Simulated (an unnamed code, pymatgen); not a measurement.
# What cell gives these lines?

Radiation: Cu Kα (mean) X-rays, λ = 1.54184 Å. One phase. It contains Ti, S and Mg. Its calculated density is 2.82 g/cm³.

The pattern is calculated, not measured: kinematic powder X-ray diffraction, neutral independent atoms without anomalous dispersion, Lorentz-polarisation factor of an unpolarised beam without monochromator (pymatgen; isotropic B of 1.29 Å² (Ti), 1.1 Å² (S) and 1.03 Å² (Mg)). In this Laue class inequivalent planes fall at the same angle; a line is named by one strong member, which may differ between radiations. Listed are the 25 strongest lines between 0° and 75°.

| 2θ (°) | I |
| --- | --- |
| 18.598 | 1.1 |
| 19.343 | 0.4 |
| 21.726 | 13.7 |
| 30.441 | 100.0 |
| 31.384 | 8.6 |
| 35.911 | 39.5 |
| 36.322 | 53.5 |
| 37.132 | 0.6 |
| 37.710 | 52.9 |
| 39.267 | 46.6 |
| 44.287 | 35.8 |
| 48.746 | 17.0 |
| 49.212 | 2.3 |
| 50.479 | 36.1 |
| 54.094 | 14.1 |
| 54.690 | 2.5 |
| 57.994 | 10.7 |
| 59.411 | 6.2 |
| 63.346 | 26.2 |
| 65.493 | 6.8 |
| 67.817 | 0.6 |
| 68.859 | 11.4 |
| 69.260 | 5.5 |
| 70.922 | 0.7 |
| 72.404 | 0.8 |

Find the lattice, the cell and the symmetry.

A cell with hexagonal axes accounts for every line: 1/d² = 4(h² + hk + k²)/(3a²) + l²/c². Least squares over the listed lines gives 4/(3a²) = 0.038657 and 1/c² = 0.005277 Å⁻².

| 2θ (°) | 1/d² obs | hkl | 1/d² calc |
| --- | --- | --- | --- |
| 18.598 | 0.04393 | 101 | 0.04393 |
| 19.343 | 0.04749 | 003 | 0.04749 |
| 21.726 | 0.05976 | 012 | 0.05976 |
| 30.441 | 0.11597 | 110 | 0.11597 |
| 31.384 | 0.12309 | 104 | 0.12308 |
| 35.911 | 0.15991 | 021 | 0.15991 |
| 36.322 | 0.16346 | 113 | 0.16346 |
| 37.132 | 0.17058 | 015 | 0.17057 |
| 37.710 | 0.17573 | 202 | 0.17574 |
| 39.267 | 0.18996 | 006 | 0.18996 |
| 44.287 | 0.23905 | 024 | 0.23906 |
| 48.746 | 0.28655 | 205 | 0.28654 |
| 49.212 | 0.29171 | 122 | 0.29171 |
| 50.479 | 0.30593 | 116 | 0.30593 |
| 54.094 | 0.34791 | 300 | 0.34792 |
| 54.690 | 0.35503 | 214 | 0.35503 |
| 57.994 | 0.39540 | 303 | 0.39541 |
| 59.411 | 0.41318 | 027 | 0.41318 |

(The table shows the first 18 lines; the rest index alike.) Cell: a = 5.8729 Å, c = 13.7665 Å; volume 411.2 Å³.

All indices obey -h+k+l=3n, so the lattice is rhombohedrally centred (R). The space group sets no further condition on zones or rows. Absences alone leave R3, R-3, R32, R3m and R-3m; intensities must choose among them.

The cell's mass is ρV/1.6605 = 698 u, which 3 × Mg3Ti2S2 (232.78 u each) matches.

The pattern was computed from this structure, Mg3Ti2S2, R-3m (no. 166):

```csv
site,atom,x,y,z
3a,Ti,0,0,0
3b,Ti,1/3,2/3,1/6
6c,S,1/3,2/3,0.3375
9d,Mg,5/6,1/6,1/6
```

A made-up structure: cell and coordinates come from a r2SCAN relaxation of a made-up starting structure.

Wall times of the underlying runs (Mg3Ti2S2), all on 4 threads of AMD EPYC 9R14 (Zen 4), shared host:

| program | run | level | atoms | k-mesh | cutoff | wall time |
| --- | --- | --- | --- | --- | --- | --- |
| pymatgen | X-ray powder pattern | – | – | – | – | 1.2 s |
| unnamed code | cell relaxation | r2SCAN | 7 | 6×6×6 | 500 eV | 34 s |

[Logs are printed without paths, hosts, clocks, repeated set-up lines and the standing remarks that a program may print on its own settings, such as how far it seeks lower states.]

[A formula made up here can match a known compound.]
